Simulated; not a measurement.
# Calculated records

```json
{"subject": "NbSi2P4 bilayer (AA') in a perpendicular field", "lattice_ang": [[3.4788, 0.0, -0.0], [-1.7394, 3.0128, 0.0], [0.0, 0.0, 39.9096]], "atoms": [["P", 1.0, 1.0, 0.2255], ["Si", 0.3333, 0.6667, 0.251], ["P", 0.3333, 0.6667, 0.307], ["Nb", 1.0, 1.0, 0.3445], ["P", 0.3333, 0.6667, 0.3818], ["Si", 0.3333, 0.6667, 0.4378], ["P", 0.0, 1.0, 0.4632], ["P", 0.3333, 0.6667, 0.5368], ["Si", 0.0, 1.0, 0.5622], ["P", 0.0, 1.0, 0.6182], ["Nb", 0.3333, 0.6667, 0.6555], ["P", 0.0, 1.0, 0.693], ["Si", 0.0, 1.0, 0.749], ["P", 0.3333, 0.6667, 0.7745]], "method": "plane-wave DFT, PBE-D3(BJ), built-in PAW (and 2 further levels or steps)", "program": "unnamed code", "settings_of_one_run": "cutoff 420 eV, 18×18×1 k-mesh, Fermi-Dirac occupations, smearing width 0.02585 eV, 2 layers, stack NbSi2P4 bilayer (AA'), PAW set soft 2", "cost": "11 runs, 10 min in all on 4 threads of Intel Xeon 6975P-C (Granite Rapids), shared host (the runs of this entry)", "notes": "The program’s warnings: xc potential rough in thin density. There is no gap over 0.03 eV, with or without the field. The first relaxation ran with spin and lost its moment, and the later runs have none; other magnetic states were not tried. Spin-orbit coupling is left out. The outer anions sit over the metal atoms, one of several polytypes of such layers and not the lowest for every compound.", "results": {"gap_without_field": "none", "work_function_upper_face": "5.51 eV", "equivalent_conductor_thickness_atoms_held": "23.9 Å", "equivalent_conductor_thickness_atoms_relaxed": "23.9 Å"}}
```

[Logs are printed without paths, hosts, clocks, repeated set-up lines and the standing remarks that a program may print on its own settings, such as how far it seeks lower states.]

[Hosts, paths, dates, database ids (printed as entryN), source tags and the programs' standing remarks are cut or masked in the printed files.]

[Maps of the electrostatic potential energy from the program leave out the sawtooth potential of an applied field or a dipole correction, so their vacuum need not be flat; planar profiles and work functions include it.]
